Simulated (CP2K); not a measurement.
**Inner-shell spectrum of furan**

Wanted: line positions and strengths at the O K edge of furan.

Program: CP2K 2026.2. Level of theory: linear-response TDDFT with core-valence separation, all-electron GAPW. Results are calculated unless marked as measured.

## 1. Set-up

Bond lengths: C1–C2 1.416 Å, C2–C3 1.375 Å, C3–O4 1.358 Å, C1–C5 1.375 Å, O4–C5 1.358 Å, C1–H6 1.081 Å, C2–H7 1.081 Å, C3–H8 1.081 Å, C5–H9 1.081 Å. Angles: C1–C2–C3 106.1°, C1–C2–H7 127.7°, C3–C2–H7 126.1°, C2–C1–C5 106.1°, C2–C1–H6 127.7°, C5–C1–H6 126.1°, C2–C3–O4 110.4°, C2–C3–H8 134.0°, O4–C3–H8 115.6°, C3–O4–C5 106.8°, C1–C5–O4 110.4°, C1–C5–H9 134.0°, O4–C5–H9 115.6°.

## 2. Geometry

The start structure is a rough guess, built from the bonding pattern.

The input, run.inp:

```
&GLOBAL
  PROJECT mol
  RUN_TYPE GEO_OPT
  PRINT_LEVEL LOW
&END GLOBAL
&MOTION
  &GEO_OPT
    OPTIMIZER BFGS
    MAX_ITER 60
    MAX_FORCE 6.0E-4
    MAX_DR 6.0E-3
    RMS_DR 3.0E-3
  &END GEO_OPT
&END MOTION
&FORCE_EVAL
  &DFT
    BASIS_SET_FILE_NAME BASIS_MOLOPT_UZH
    POTENTIAL_FILE_NAME POTENTIAL_UZH
    CHARGE 0
    &MGRID
      CUTOFF 320
      REL_CUTOFF 40
    &END MGRID
    &SCF
      EPS_SCF 1.0E-6
      MAX_SCF 60
    &END SCF
    &XC
      &XC_FUNCTIONAL PBE
      &END XC_FUNCTIONAL
    &END XC
  &END DFT
  &SUBSYS
    &CELL
      ABC 12 12 12
      PERIODIC XYZ
    &END CELL
    &TOPOLOGY
      &CENTER_COORDINATES
      &END CENTER_COORDINATES
    &END TOPOLOGY
    &COORD
      C     0.377600    0.949700   -0.115800
      C    -0.929600    0.407700   -0.165800
      C    -0.794000   -0.940600    0.070000
      O     0.512300   -1.259700    0.261300
      C     1.219500   -0.105800    0.147100
      H     0.671500    1.980500   -0.253800
      H    -1.856200    0.932500   -0.350500
      H    -1.490000   -1.765500    0.131500
      H     2.288800   -0.198800    0.276000
    &END COORD
    &KIND C
      BASIS_SET TZV2P-MOLOPT-PBE-GTH-q4
      POTENTIAL GTH-PBE-q4
    &END KIND
    &KIND O
      BASIS_SET TZV2P-MOLOPT-PBE-GTH-q6
      POTENTIAL GTH-PBE-q6
    &END KIND
    &KIND H
      BASIS_SET TZV2P-MOLOPT-PBE-GTH-q1
      POTENTIAL GTH-PBE-q1
    &END KIND
  &END SUBSYS
&END FORCE_EVAL
```

Command:

```console
$ OMP_NUM_THREADS=2 cp2k.psmp -i run.inp -o run.out
```

Numbers of over 12 decimals in the logs are rounded to 6 here.

Log:

```text
 [... set-up and first SCF ...]
    15 DIIS/Diag.  0.69E-06    1.1     0.00000066       -41.1160724770  2.13E-13
  *** SCF run converged in    15 steps ***
  Electronic density on regular grids:        -25.9999999724        0.0000000276
  Core density on regular grids:               25.9999999983       -0.0000000017
  Total charge density on r-space grids:        0.0000000259
  Total charge density g-space grids:           0.0000000259
  Overlap energy of the core charge distribution:               2.49142e-06
[...]
Total charge density on r-space grids:        0.0000000341
  Total charge density g-space grids:           0.0000000341
  Overlap energy of the core charge distribution:               2.49782e-06
  Self energy of the core charge distribution:               -100.493747
  Core Hamiltonian energy:                                     30.456503
  Hartree energy:                                              40.771500
  Exchange-correlation energy:                                -11.851204
  Total energy:                                               -41.116944
 ENERGY| Total FORCE_EVAL ( QS ) energy [hartree]            -41.116944
```

Wall time 1.8 min (2 threads of Arm Neoverse V1, shared host); peak memory 0.99 GiB; 3.1 min of CPU time.

The optimisation converged. Bond lengths (Å): C1–C2 1.435, C1–C5 1.366, C2–C3 1.366, C3–O4 1.377, O4–C5 1.376, C–H 1.083 to 1.084.

## 3. O K edge, PBEh(45%), aug-cc-pVDZ

One atom of each bonding pattern is excited: O4 (bonded to 2 C).

The input, run.inp:

```
&GLOBAL
  PROJECT mol
  RUN_TYPE ENERGY
  PRINT_LEVEL LOW
&END GLOBAL
&FORCE_EVAL
  &DFT
    BASIS_SET_FILE_NAME EMSL_BASIS_SETS
    POTENTIAL_FILE_NAME POTENTIAL
    AUTO_BASIS RI_XAS MEDIUM
    CHARGE 0
    &MGRID
      CUTOFF 300
      REL_CUTOFF 50
      NGRIDS 5
    &END MGRID
    &QS
      METHOD GAPW
    &END QS
    &POISSON
      PERIODIC NONE
      PSOLVER WAVELET
    &END POISSON
    &SCF
      SCF_GUESS ATOMIC
      EPS_SCF 1.0E-07
      MAX_SCF 60
    &END SCF
    &XC
      &XC_FUNCTIONAL
        &HYB_GGA_XC_PBEH
          _BETA 0.45
        &END HYB_GGA_XC_PBEH
      &END XC_FUNCTIONAL
      &HF
        FRACTION 0.45
        &MEMORY
          MAX_MEMORY 3600
        &END MEMORY
      &END HF
    &END XC
    &XAS_TDP
      &DONOR_STATES
        DEFINE_EXCITED BY_INDEX
        ATOM_LIST 4
        STATE_TYPES 1s
        N_SEARCH 5
        LOCALIZE
      &END DONOR_STATES
      TAMM_DANCOFF T
      N_EXCITED 30
      GRID O 150 200
      &KERNEL
        RI_REGION 3
        &XC_FUNCTIONAL
          &HYB_GGA_XC_PBEH
            _BETA 0.45
          &END HYB_GGA_XC_PBEH
        &END XC_FUNCTIONAL
        &EXACT_EXCHANGE
          FRACTION 0.45
        &END EXACT_EXCHANGE
      &END KERNEL
    &END XAS_TDP
    &LOCALIZE
    &END LOCALIZE
  &END DFT
  &SUBSYS
    &CELL
      ABC 13 13 13
      PERIODIC NONE
    &END CELL
    &TOPOLOGY
      &CENTER_COORDINATES
      &END CENTER_COORDINATES
    &END TOPOLOGY
    &COORD
      C     0.387210    0.947625   -0.115703
      C    -0.936440    0.396603   -0.166499
      C    -0.804735   -0.941404    0.072209
      O     0.518720   -1.267001    0.269054
      C     1.228647   -0.095018    0.148754
      H     0.672998    1.983501   -0.259139
      H    -1.862842    0.927641   -0.355498
      H    -1.503783   -1.766702    0.131172
      H     2.300224   -0.185246    0.275650
    &END COORD
    &KIND C
      BASIS_SET aug-cc-pVDZ
      POTENTIAL ALL
    &END KIND
    &KIND O
      BASIS_SET aug-cc-pVDZ
      POTENTIAL ALL
    &END KIND
    &KIND H
      BASIS_SET aug-cc-pVDZ
      POTENTIAL ALL
    &END KIND
  &END SUBSYS
&END FORCE_EVAL
```

Log:

```text
[banner, memory and clock lines left out]
 [... set-up lines ...]
 [... banner ...]
 TOTAL NUMBERS AND MAXIMUM NUMBERS
  Total number of            - Atomic kinds:                                   3
                             - Atoms:                                          9
                             - Shell sets:                                    60
                             - Shells:                                        65
                             - Primitive Cartesian functions:                113
                             - Cartesian basis functions:                    161
                             - Spherical basis functions:                    151
  Maximum angular momentum of the orbital basis functions:                     2
 SCF PARAMETERS         Density guess:                                    ATOMIC
                        max_scf:                                              60
                        max_scf_history:                                       0
                        max_diis:                                              4
                        eps_scf:                                        1.00E-07
                        eps_scf_history:                                0.00E+00
                        eps_diis:                                       1.00E-01
                        eps_eigval:                                     1.00E-05
                        level_shift [a.u.]:                             0.000000
                        Mixing method:                           DIRECT_P_MIXING
                        No outer SCF
 Extrapolation method: initial_guess
 Number of electrons:                                                         36
 Number of occupied orbitals:                                                 18
 Number of molecular orbitals:                                                18
 Number of orbital functions:                                                151
 Number of independent orbital functions:                                    151
 SCF WAVEFUNCTION OPTIMIZATION
  Step     Update method      Time    Convergence         Total energy    Change
     1 P_Mix/Diag. 0.40E+00    9.4     0.65631339      -231.2997675799 -2.31E+02
     2 P_Mix/Diag. 0.40E+00    2.6     0.35762701      -230.5194728321  7.80E-01
     3 P_Mix/Diag. 0.40E+00    2.6     0.20666160      -230.1638531000  3.56E-01
     4 P_Mix/Diag. 0.40E+00    2.6     0.12177259      -229.9932697109  1.71E-01
     5 P_Mix/Diag. 0.40E+00    2.6     0.07361062      -229.9068202566  8.64E-02
     6 DIIS/Diag.  0.44E-02    2.6     0.07573459      -229.8608476756  4.60E-02
     7 DIIS/Diag.  0.16E-02    2.8     0.00120368      -229.8006484842  6.02E-02
     8 DIIS/Diag.  0.23E-02    2.7     0.00420410      -229.8006446307  3.85E-06
     9 DIIS/Diag.  0.39E-03    2.7     0.00021359      -229.8006519620 -7.33E-06
    10 DIIS/Diag.  0.85E-04    2.7     0.00019709      -229.8006522612 -2.99E-07
    11 DIIS/Diag.  0.20E-04    2.7     0.00000995      -229.8006522811 -1.99E-08
    12 DIIS/Diag.  0.16E-04    2.7     0.00000815      -229.8006522814 -3.46E-10
    13 DIIS/Diag.  0.43E-05    2.6     0.00000242      -229.8006522816 -1.39E-10
    14 DIIS/Diag.  0.89E-06    2.6     0.00000090      -229.8006522816 -1.47E-11
    15 DIIS/Diag.  0.13E-06    2.6     0.00000017      -229.8006522816 -1.82E-12
    16 DIIS/Diag.  0.31E-07    2.7     0.00000004      -229.8006522816 -6.25E-13
  *** SCF run converged in    16 steps ***
  Electronic density on regular grids:        -26.6943703028        9.3056296972
  Core density on regular grids:               36.0000000000       -0.0000000000
  Hard and soft densities (Lebedev):         -189.3215954569     -180.0159653804
  Total Rho_soft + Rho1_hard - Rho1_soft      -36.0000003793
  Total charge density (r-space):              -0.0000003793
  Total Rho_soft + Rho0_soft (g-space):        -0.0000004381
  Overlap energy of the core charge distribution:               9.40195e-06
  Self energy of the core charge distribution:               -195.003003
  Core Hamiltonian energy:                                    -33.997678
  Hartree energy:                                              71.048522
  Exchange-correlation energy:                                 -7.259296
  Hartree-Fock Exchange energy:                               -13.645270
  GAPW| Exc from hard and soft atomic rho1:                   -10.578421
  GAPW| local Eh = 1 center integrals:                        -40.365517
  Total energy:                                              -229.800652
  !===========================================================================!
  !                              XAS TDP                                      !
  !    Starting TDDFPT driven X-rays absorption spectroscopy calculations     !
  !===========================================================================!
  # Create and initialize the XAS_TDP environment
 LOCALIZE| The spread relative to a set of orbitals is computed
 LOCALIZE| Orbitals to be localized: Those with index between          1 and        5
 LOCALIZE| Spread defined by the Berry phase operator
 LOCALIZE| Optimal unitary transformation generated by Jacobi algorithm
  XAS_TDP| Reference calculation: Restricted Closed-Shell Kohn-Sham
  XAS_TDP| Tamm-Dancoff Approximation (TDA): On
  XAS_TDP| Transition Dipole Representation: VELOCITY
  XAS_TDP| EPS_PGF_XAS: 1.0E-05 (= EPS_PGF_ORB)
  XAS_TDP| EPS_FILTER: 1.0E-10
  XAS_TDP| Radial Grid(s) Info: Kind,  na,  nr
                                   O, 150, 200
  XAS_TDP| RI Region's Radius:  3.00 Ang
  XAS_TDP| XC Kernel Functional(s) used for the kernel:
 [... set-up lines ...]
  XAS_TDP| Exact Exchange Kernel: Yes
  EXACT_EXCHANGE| Scale: 0.450
  EXACT_EXCHANGE| Potential : Coulomb
  EXACT_EXCHANGE| EPS_SCREENING: 1.0E-08
  XAS_TDP| Overlap matrix occupation:  1.00
  # Localizing core orbitals for better identification
    Spread Functional     sum_in -w_i ln(|z_in|^2)    sum_in w_i(1-|z_in|^2)
                          sum_in w_i(1-|z_in|^2)/n
    Initial Spread (Berry) :                 6.6407869090        6.3953375521
                                             1.2790675104
    Localization by iterative Jacobi rotation
    Localization  for spin   1 converged in      3 iterations
    Spread Functional     sum_in -w_i ln(|z_in|^2)    sum_in w_i(1-|z_in|^2)
                          sum_in w_i(1-|z_in|^2)/n
    Total Spread (Berry) :                   0.4472252484        0.4467718159
                                             0.0893543632
  # Diagonalize localized MOs wrt the KS matrix in the subspace of each excited
    atom for better donor state identification.
  # Assign the relevant subset of the    5  lowest energy MOs to excited atoms
                    Associated    Associated        Distance to   MO spread (Ang^2)
  Spin  MO index    atom index     atom kind    MO center (Ang)   -w_i ln(|z_ij|^2)
     1         1             4             O          1.170E-04           1.498E-02
  # Integrating the xc kernel on the atomic grids ...
      Excited atom, natoms in RI_REGION:
                 4                    7
  # Computing the RI 3-center Coulomb integrals ...
  # Computing the RI 3-center Exchange integrals for batch    1(/   1) of 1 atoms of kind: O
  # Start of calculations for donor state of type 1s for atom   4 of kind O
    The following localized MO(s) have been associated with the donor state(s)
    based on the overlap with the components of a minimal STO basis:
                                             Spin   MO index     overlap(sum)
                                                1          1          0.99609
    The next best overlap for spin 1 is 0.00000 for MO with index    1
    Mulliken population analysis retricted to the associated MO(s) yields:
                                                  Spin  MO index     charge
                                                     1         1      0.996
    Calculations done:
    First singlet XAS excitation energy (eV):                530.673943
  !===========================================================================!
  !     End of TDDFPT driven X-rays absorption spectroscopy calculations      !
  !===========================================================================!
 ENERGY| Total FORCE_EVAL ( QS ) energy [hartree]           -229.800652
```

Elapsed: 55 s, on 2 threads; peak memory 1.6 GiB; 93 s of CPU time.

151 basis functions. The leading line of an atom is its first one with 35 % of the strongest within 2.5 eV of its lowest line over the strength cut. The first lines with a strength over 0.0015, states within 0.01 eV together:

```
              atom  energy (eV)  states  strength, one atom
O4 (bonded to 2 C)       530.67       1              0.0284
                         534.06       2              0.0136
                         534.71       1              0.0262
                         534.90       1              0.0179
                         536.01       1              0.0154
                         536.31       2              0.0019
                         536.82       1              0.0028
```

On this uncorrected scale the thresholds (GW2X ionisation energy less its shift, from the run below) lie at O4 534.9 eV; lines above them are discretised continuum.

Broadened with Gaussians of full width 0.5 eV, alike atoms added (oscillator strength per eV; rows of zeros left out):

```
E (eV)    sum
530.25  0.007
530.50  0.038
530.75  0.050
531.00  0.017
531.25  0.001
533.50  0.001
533.75  0.009
534.00  0.025
534.25  0.024
534.50  0.040
534.75  0.074
535.00  0.050
535.25  0.012
535.50  0.003
535.75  0.014
536.00  0.030
536.25  0.019
536.50  0.006
536.75  0.006
537.00  0.005
537.25  0.004
537.50  0.004
537.75  0.002
538.00  0.001
538.25  0.008
538.50  0.014
538.75  0.008
539.00  0.006
539.25  0.009
539.50  0.006
539.75  0.001
540.00  0.001
540.25  0.006
540.50  0.012
540.75  0.012
```

## 4. GW2X correction, O K edge

Changed: GW2X switched on. The orbitals of the earlier run with this functional and basis are copied in, so most of the SCF is skipped.

run.inp, as its differences from that of step 3:

```diff
@@ -24,3 +24,3 @@
     &SCF
-      SCF_GUESS ATOMIC
+      SCF_GUESS RESTART
       EPS_SCF 1.0E-07
@@ -63,2 +63,4 @@
       &END KERNEL
+      &GW2X
+      &END GW2X
     &END XAS_TDP
```

Log:

```text
 [... SCF ...]
 Total energy:                                              -229.800652
 [...]
  # Start of calculations for donor state of type 1s for atom   4 of kind O
    The following localized MO(s) have been associated with the donor state(s)
    based on the overlap with the components of a minimal STO basis:
                                             Spin   MO index     overlap(sum)
                                                1          1          0.99609
    The next best overlap for spin 1 is 0.00000 for MO with index    1
    Mulliken population analysis retricted to the associated MO(s) yields:
                                                  Spin  MO index     charge
                                                     1         1      0.996
    - GW2X correction for donor MO with spin  1 and MO index    1:
                             iteration                convergence (eV)
                                     1                       16.839116
                                     2                        5.026706
                                     3                        0.148091
                                     4                        0.000104
      Final GW2X shift for this donor MO (eV):   4.496766
    Calculations done:
    First singlet XAS excitation energy (eV):                535.170710
    Ionization potentials for XPS (GW2X):                    539.446318
  !===========================================================================!
  !     End of TDDFPT driven X-rays absorption spectroscopy calculations      !
  !===========================================================================!
 ENERGY| Total FORCE_EVAL ( QS ) energy [hartree]           -228.640487
```

Run time: 18 s. Hardware: 2 threads; peak memory 1.5 GiB.

The closing ENERGY line (-228.640 Ha) differs from the SCF total energy (-229.801 Ha); it is printed after the GW2X step and isn't used here.

Against PBEh(45%) in aug-cc-pVDZ, the leading line moves by +4.50 eV, to 535.17 eV.

```
atom  GW2X shift (eV)  core ionisation energy (eV)  leading line (eV)  term value (eV)
  O4             4.50                       539.45             535.17             4.28
```

## 5. Another functional, O K edge

Changed: functional from PBEh(45%) to BHandHLYP.

run.inp, as its differences from that of step 3:

```diff
@@ -30,8 +30,7 @@
       &XC_FUNCTIONAL
-        &HYB_GGA_XC_PBEH
-          _BETA 0.45
-        &END HYB_GGA_XC_PBEH
+        &HYB_GGA_XC_BHANDHLYP
+        &END HYB_GGA_XC_BHANDHLYP
       &END XC_FUNCTIONAL
       &HF
-        FRACTION 0.45
+        FRACTION 0.5
         &MEMORY
@@ -55,8 +54,7 @@
         &XC_FUNCTIONAL
-          &HYB_GGA_XC_PBEH
-            _BETA 0.45
-          &END HYB_GGA_XC_PBEH
+          &HYB_GGA_XC_BHANDHLYP
+          &END HYB_GGA_XC_BHANDHLYP
         &END XC_FUNCTIONAL
         &EXACT_EXCHANGE
-          FRACTION 0.45
+          FRACTION 0.5
         &END EXACT_EXCHANGE
```

Log:

```text
 [... SCF ...]
 Total energy:                                              -229.912405
 [...]
  # Start of calculations for donor state of type 1s for atom   4 of kind O
    The following localized MO(s) have been associated with the donor state(s)
    based on the overlap with the components of a minimal STO basis:
                                             Spin   MO index     overlap(sum)
                                                1          1          0.99612
    The next best overlap for spin 1 is 0.00000 for MO with index    1
    Mulliken population analysis retricted to the associated MO(s) yields:
                                                  Spin  MO index     charge
                                                     1         1      0.996
    Calculations done:
    First singlet XAS excitation energy (eV):                533.247130
  !===========================================================================!
  !     End of TDDFPT driven X-rays absorption spectroscopy calculations      !
  !===========================================================================!
 ENERGY| Total FORCE_EVAL ( QS ) energy [hartree]           -229.912405
```

It took 56 s on 2 threads; peak memory 1.6 GiB; 94 s of CPU time.

Against PBEh(45%) in aug-cc-pVDZ, the leading line moves by +2.58 eV, to 533.25 eV; the strength of O4's goes from 0.0284 to 0.0296.

(Part 1 of 2 ends here.)

[Banner, clock and machine lines of the logs are left out without a mark of their own.]

[Logs are printed without paths, hosts, clocks, repeated set-up lines and the standing remarks that a program may print on its own settings, such as how far it seeks lower states.]

[Hosts, paths, dates, database ids (printed as entryN), source tags and the programs' standing remarks are cut or masked in the printed files.]
